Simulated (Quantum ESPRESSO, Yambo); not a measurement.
# Quasiparticle gap of BP (honeycomb monolayer) in Yambo, part 2 of 2

How does a plane-wave GW calculation on BP (honeycomb monolayer) run from the first input to the gap?

Quantum ESPRESSO 7.5 and Yambo 5.3.0; PBE and many-body steps on it, plane waves. Known limits of the many-body steps: not at the basis limit.

So far. Step 2 (Ground state): The gap is direct, at (0.333, 0.333, 0.000). Step 3 (Empty states on the mesh, 6×6×1 mesh, 62 bands): On this mesh the gap is 0.899 eV.

**5. Screening and self-energy, 6×6×1 mesh, 62 bands, screening to 108.8 eV**

G0W0 replaces the xc potential by the self-energy, built once from these orbitals. Only a window of levels is corrected, while the sums run over the empty bands that the input names.

This step: G0W0 on PBE, plane waves, norm-conserving pseudopotentials.

gw1.in reads:

```
HF_and_locXC
gw0
dyson
ppa
em1d
rim_cut
rim_w
RandQpts= 3000000
RandGvec= 100 RL
CUTGeo= "slab z"
RandGvecW= 9 RL
EXXRLvcs= 68 Ry
VXCRLvcs= 272 Ry
Chimod= "HARTREE"
% BndsRnXp
 1 | 62 |
%
NGsBlkXp= 8 Ry
% LongDrXp
 1 | 1 | 0 |
%
% GbndRnge
 1 | 62 |
%
DysSolver= "n"
ExtendOut
PPAPntXp= 27.21138 eV
% QPkrange
 7 | 7 | 3 | 6 |
 1 | 1 | 3 | 6 |
%
```

Run with:

```console
> OMP_NUM_THREADS=2 mpirun -n 2 yambo -F gw1.in -J gw1 -C gw1 > gw1.log
```

Output:

```text
 Yambo, version 5.3.0

 [02] CORE Variables Setup
 =========================

  [... cell, symmetries and grids as in the set-up ...]

  [02.05] Energies & Occupations
  ==============================

  [X] === General ===
  [X] Electronic Temperature                        :  0.000000  0.000000 [eV K]
  [X] Bosonic    Temperature                        :  0.000000  0.000000 [eV K]
  [X] Finite Temperature mode                       : no
  [X] El. density                                   :  0.63916E+23 [cm-3]
  [X] Fermi Level                                   : -2.490705 [eV]

  [X] === Gaps and Widths ===
  [X] Conduction Band Min                           :  0.898596 [eV]
  [X] Valence Band Max                              :  0.000000 [eV]
  [X] Filled Bands                                  :   4
  [X] Empty Bands                                   :    5   62
  [X] Direct Gap                                    :  0.898596 [eV]
  [X] Direct Gap localized at k                     :   7
  [X] Indirect Gap                                  :  0.898596 [eV]
  [X] Indirect Gap between kpts                     :   7   7
  [X] Last valence band width                       :  2.796996 [eV]
  [X] 1st conduction band width                     :  3.651577 [eV]

 [03] Transferred momenta grid and indexing
 ==========================================

 IBZ Q-points                                      :   7
 BZ  Q-points                                      :   36

 K/Q-points units:
 rlu = crystal or reduced units; cc = cartesian coordinates; iku = interal k-units

 Q [1]          [rlu]:  0.000000  0.000000  0.000000
 Q [2]          [rlu]:  0.31647E-17  0.16667       0.0000
 Q [3]          [rlu]:  0.63294E-17  0.33333       0.0000
 Q [4]          [rlu]: -0.94941E-17 -0.50000       0.0000
 Q [5]          [rlu]:  0.166667  0.166667  0.000000
 Q [6]          [rlu]:  0.166667  0.333333  0.000000
 Q [7]          [rlu]:  0.333333  0.333333  0.000000

 [04] Coloumb potential Random Integration (RIM)
 ===============================================

 Performing RIM of v_slab

  [04.01] RIM initialization
  ==========================

  * Diagonal components only detected *

  8 x (sBL volume)        :  0.065260 [a.u.]
  sBZ random points       :  3000000
  Points outside the sBZ  :  24001124
  RL volume               :  0.293672 [a.u.]
  Integrated volume       :  0.293658 [a.u.]

  [04.02] RIM integrals
  =====================

  Gamma point sphere radius             :  0.046762 [a.u.]
  Points outside the sphere             :  2398760
  [Int_sBZ(q=0) 1/q^2]*(Vol_sBZ)^(-1/3) =:  7.557061
                                 should be <:  7.795600

  Summary of Coulomb integrals for non-metallic bands |Q|[au] RIM/Bare

  Q [1] 0.100000E-4 0.969401 * Q [2] 0.199154 1.030267
  Q [5] 0.344944 1.033035 * Q [3] 0.398307 1.028370
  Q [6] 0.526911 1.018776 * Q [4] 0.597461 1.015375
  Q [7] 0.689888 1.011405
  Non-periodic chartesian directions : none
  Optical renormalization            :  26.45617 [au]
  Polarizability dimension           : length

 [05] Coloumb potential CutOffslab
 =================================

 Cut directionsZ
 Slab Cutoff:Z
 Symmetry test passed : yes

 [06] Dipoles
 ============

  [06.01] Setup: observables and procedures
  =========================================

 [07] Dynamic Dielectric Matrix (PPA)
 ====================================

 [WR./gw1//ndb.pp]---------------------------------------------------------------
  Brillouin Zone Q/K grids (IBZ/BZ)                :    7   36    7   36
  RL vectors                                       :  10053 [WF]
  Coulomb cutoff potential                         : slab z
  Electronic Temperature                           :  0.000000 [K]
  Bosonic    Temperature                           :  0.000000 [K]
  PPA    diel. fun.  energies                      : Perdew, Burke & Ernzerhof(X)+Perdew, Burke & Ernzerhof(C)
  wavefunctions                                    : Perdew, Burke & Ernzerhof(X)+Perdew, Burke & Ernzerhof(C)
  Global Gauge                                     : length
  X matrix size                                    :   331
  X band range                                     :    1   62
  X e/h energy range                               : -1.000000 -1.000000 [eV]
  X Time ordering                                  : R
  X Hxc Kernel                                     : HARTREE
  X Drude frequency                                :  0.000000  0.000000
  X poles                                          :  100.0000 [o/o]
  RL vectors in the sum                            :  10053
  [r,Vnl] included                                 : yes
  Field direction                                  :  0.707107E-5  0.707107E-5   0.00000
  BZ energy Double Grid                            : no
  BZ energy DbGd points                            : 0
  BZ Q point size factor                           : -1.000000
  X Optical Averaged directions                    : none

 [08] Local Exchange-Correlation + Non-Local Fock
 ================================================

 [VXC] Plane waves :   63979
 [EXS] Plane waves :   7923

 QP @ state[ 1 ] K range:  1  1
 QP @ state[ 1 ] b range:   3   6
 QP @ state[ 2 ] K range:   7   7
 QP @ state[ 2 ] b range:   3   6

 [xc] Functional : Perdew, Burke & Ernzerhof(X)+Perdew, Burke & Ernzerhof(C)
 [xc] LIBXC used to calculate xc functional
  PP Number of Atomic Species                      :  2
  NLCC RL compoments                               :   63979
  PP Number of Atomic Species                      :  2
  NLCC RL compoments                               :   63979

 [xc] E_xc :  -2.751184 [Ha]
      E_xc :  -5.502367 [Ry]

  Local XC kind (lXC) : Perdew, Burke & Ernzerhof(X)+Perdew, Burke & Ernzerhof(C)
  Non-Local XC kind (nlXC) : Hartree-Fock

  Corrections @ K [1] :  [eV]
 <3|nlXC|3> = -16.22439  0.37669E-18 <3|lXC|3> = -13.53999  0.18882E-15
 <4|nlXC|4> = -16.22439 -0.64362E-17 <4|lXC|4> = -13.53999 -0.56645E-15
 <5|nlXC|5> = -1.492813 -0.83880E-18 <5|lXC|5> = -4.001673 -0.19161E-24
 <6|nlXC|6> = -6.548487 -0.27289E-17 <6|lXC|6> = -11.86833  0.50293E-32

  Corrections @ K [7] :  [eV]
 <3|nlXC|3> = -16.40770  0.21411E-16 <3|lXC|3> = -12.01298  0.18882E-15
 <4|nlXC|4> = -11.96386 -0.15066E-16 <4|lXC|4> = -10.94820  0.34592E-31
 <5|nlXC|5> = -7.180148 -0.11644E-17 <5|lXC|5> = -10.56984 -0.23602E-16
 <6|nlXC|6> = -3.315090  0.27010E-17 <6|lXC|6> = -7.644812 -0.47204E-16

  [08.01] Hartree-Fock occupations report
  =======================================

  [Hartree-Fock] === General ===
  [Hartree-Fock] Electronic Temperature             :  0.000000  0.000000 [eV K]
  [Hartree-Fock] Bosonic    Temperature             :  0.000000  0.000000 [eV K]
  [Hartree-Fock] Finite Temperature mode            : no
  [Hartree-Fock] El. density                        :  0.63916E+23 [cm-3]
  [Hartree-Fock] Fermi Level                        : -2.490705 [eV]

  [Hartree-Fock] === Gaps and Widths ===
  [Hartree-Fock] Conduction Band Min                :  1.475752 [eV]
  [Hartree-Fock] Valence Band Max                   : -1.015665 [eV]
  [Hartree-Fock] Filled Bands                       :   4
  [Hartree-Fock] Empty Bands                        :    5   62
  [Hartree-Fock] Direct Gap                         :  2.526517 [eV]
  [Hartree-Fock] Direct Gap localized at k          :   4
  [Hartree-Fock] Indirect Gap                       :  2.491417 [eV]
  [Hartree-Fock] Indirect Gap between kpts          :   7   4
  [Hartree-Fock] Last valence band width            :  3.334372 [eV]
  [Hartree-Fock] 1st conduction band width          :  4.791131 [eV]

 [09] Dyson equation: Newton solver
 ==================================

  [09.01] RIM-W interpolation
  ===========================

  [WARNING] RIM-W works only for 2D semiconductors with slab cutoff
  Found compatible q grid: 2D
  q_min[ 1 ]:  0.16667      0.95548E-12   0.0000     [rlu]
   0.166667  0.083333  0.000000 [iku]
  q_min[ 2 ]:  0.31647E-17  0.16667       0.0000     [rlu]
  -0.11979E-10  0.16667       0.0000     [iku]
  G-vectors :   9
  G-vectors loaded:   63
  Number of interpolated frequencies:  2

  Evaluating coefficients q = 0
  Evaluating coefficients q = 0

  [09.02] RIM-W integrals
  =======================

  8 x (sBL volume)        :  0.065260 [a.u.]
  sBZ random points       :  3000000
  Points outside the sBZ  :  24001124
  RL volume               :  0.293672 [a.u.]
  Integrated volume       :  0.293658 [a.u.]

  [09.03] RIM integrals
  =====================

  Comparison between head Wc = W - v averages: < Wc > [au] RIM-W/RIM

   < -Wc [Q = 1] > 0.475682E-1 0.101113E-3 * < -Wc [Q = 2] > 0.004696 0.004473
   < -Wc [Q = 3] > 0.749269E-3 0.729087E-3 * < -Wc [Q = 4] > 0.237873E-3 0.234638E-3
   < -Wc [Q = 5] > 0.001117 0.001078 * < -Wc [Q = 6] > 0.340753E-3 0.335183E-3
   < -Wc [Q = 7] > 0.156868E-3 0.155323E-3

  Comparison between head Wc = W - v averages: < Wc > [au] RIM-W/RIM

   < -Wc [G = 1,G`=0] > 0.475682E-1 0.101113E-3 * < -Wc [G = 2,G`=0] >-0.002529 0.000000
   < -Wc [G = 3,G`=0] >-0.002529 0.000000 * < -Wc [G = 4,G`=0] > 0.216920E-3  0.00000
   < -Wc [G = 5,G`=0] > 0.216920E-3  0.00000 * < -Wc [G = 6,G`=0] >-0.752291E-4  0.00000
   < -Wc [G = 7,G`=0] >-0.752291E-4  0.00000 * < -Wc [G = 8,G`=0] >-0.472423E-5  0.00000
   < -Wc [G = 9,G`=0] >-0.472423E-5  0.00000

 [10] G0W0 (W PPA)
 =================

 [  GW  ] Bands range     :    1   62
 [GW/PPA] G damping       :  0.100000 [eV]

 QP @ state[ 1 ] K range:  1  1
 QP @ state[ 1 ] b range:   3   6
 QP @ state[ 2 ] K range:   7   7
 QP @ state[ 2 ] b range:   3   6

  Sc/G bands                                       :    1   62
  Sc/G damping                                     :  0.100000 ev
  Sc bands terminator                              : no
  Sx RL components                                 :   7923

  QP @ state[ 1 ] K range                          :  1  1
  QP @ state[ 1 ] b range                          :   3   6
  QP @ state[ 2 ] K range                          :   7   7
  QP @ state[ 2 ] b range                          :   3   6
  GF energies kind                                 : Perdew, Burke & Ernzerhof(X)+Perdew, Burke & Ernzerhof(C)
  GF WF`s kind                                     : Perdew, Burke & Ernzerhof(X)+Perdew, Burke & Ernzerhof(C)
  Xs energies kind                                 : Perdew, Burke & Ernzerhof(X)+Perdew, Burke & Ernzerhof(C)
  Xs WF`s kind                                     : Perdew, Burke & Ernzerhof(X)+Perdew, Burke & Ernzerhof(C)

 [14] Game Over & Game summary
```

This step gave:

| Property | Result |
| --- | --- |
| G0W0 gap on the points computed | 1.844 eV |
| starting gap on the mesh | 0.8986 eV |
| k of the valence top | 0.3333, 0.3333, 0 |
| k of the conduction bottom | 0.3333, 0.3333, 0 |
| least direct G0W0 gap on the computed points | 1.844 eV |
| Z at the valence top | 0.6737 |
| Z at the conduction bottom | 0.6695 |

The gap on the mesh goes from 0.90 eV to 1.84 eV, a correction of +0.95 eV.

Limits: finite bands, cutoff and mesh. v1 is the top filled band, c1 the lowest empty one. The levels before and after the correction (eV, zero at the valence-band top of each column):

```
           conduction bottom  valence top
Kohn-Sham               0.90         0.00
     G0W0               1.84         0.00
```

```
                        level  energy (eV)
Kohn-Sham  (0.333 0.333 0) v2       -6.265
Kohn-Sham  (0.333 0.333 0) v1        0.000
Kohn-Sham  (0.333 0.333 0) c1        0.899
Kohn-Sham  (0.333 0.333 0) c2        6.397
     G0W0  (0.333 0.333 0) v2       -6.394
     G0W0  (0.333 0.333 0) v1        0.000
     G0W0  (0.333 0.333 0) c1        1.844
     G0W0  (0.333 0.333 0) c2        7.197
```

**6. Where the time went**

Times are wall times on the hardware named with each run, good to a factor of about two.

```
                     step   time  memory (GiB)
             ground state  6.6 s          0.34
 empty states on the mesh  7.6 s          0.41
```

**7. Summary of results**

```json
{
 "PBE gap": "0.90 eV, direct",
 "G0W0 gap on the mesh": "1.84 eV",
 "GW settings": "6×6×1 mesh, 62 bands, screening to 108.8 eV, Godby-Needs plasmon pole",
 "known limits": "not at the basis limit"
}
```

What this shows: G0W0 moves the gap on the mesh from 0.90 eV to 1.84 eV (+0.95 eV), with Z of 0.67 and 0.67 at the edges. Only 2 of the mesh's irreducible points were corrected, so a valley elsewhere could overtake. The dearest step here is «screening and self-energy». Bands and cutoff are finite, so the gap is not at the basis limit. The miss can reach some tenths of an eV and take either sign; the mesh is an error of its own. In the G0W0 run levels were corrected at 2 k points alone, so a gap called «on the mesh» is the least over those, and an edge elsewhere would be missed.

[Paths, hosts, dates, memory and timing lines, banners, echoed tables and standing remarks are left out of the program output.]

[Logs are printed without paths, hosts, clocks, repeated set-up lines and the standing remarks that a program may print on its own settings, such as how far it seeks lower states.]

[Runs of the session that timed out or met a known fault of the program may be left out.]

[Hosts, paths, dates, database ids (printed as entryN), source tags and the programs' standing remarks are cut or masked in the printed files.]
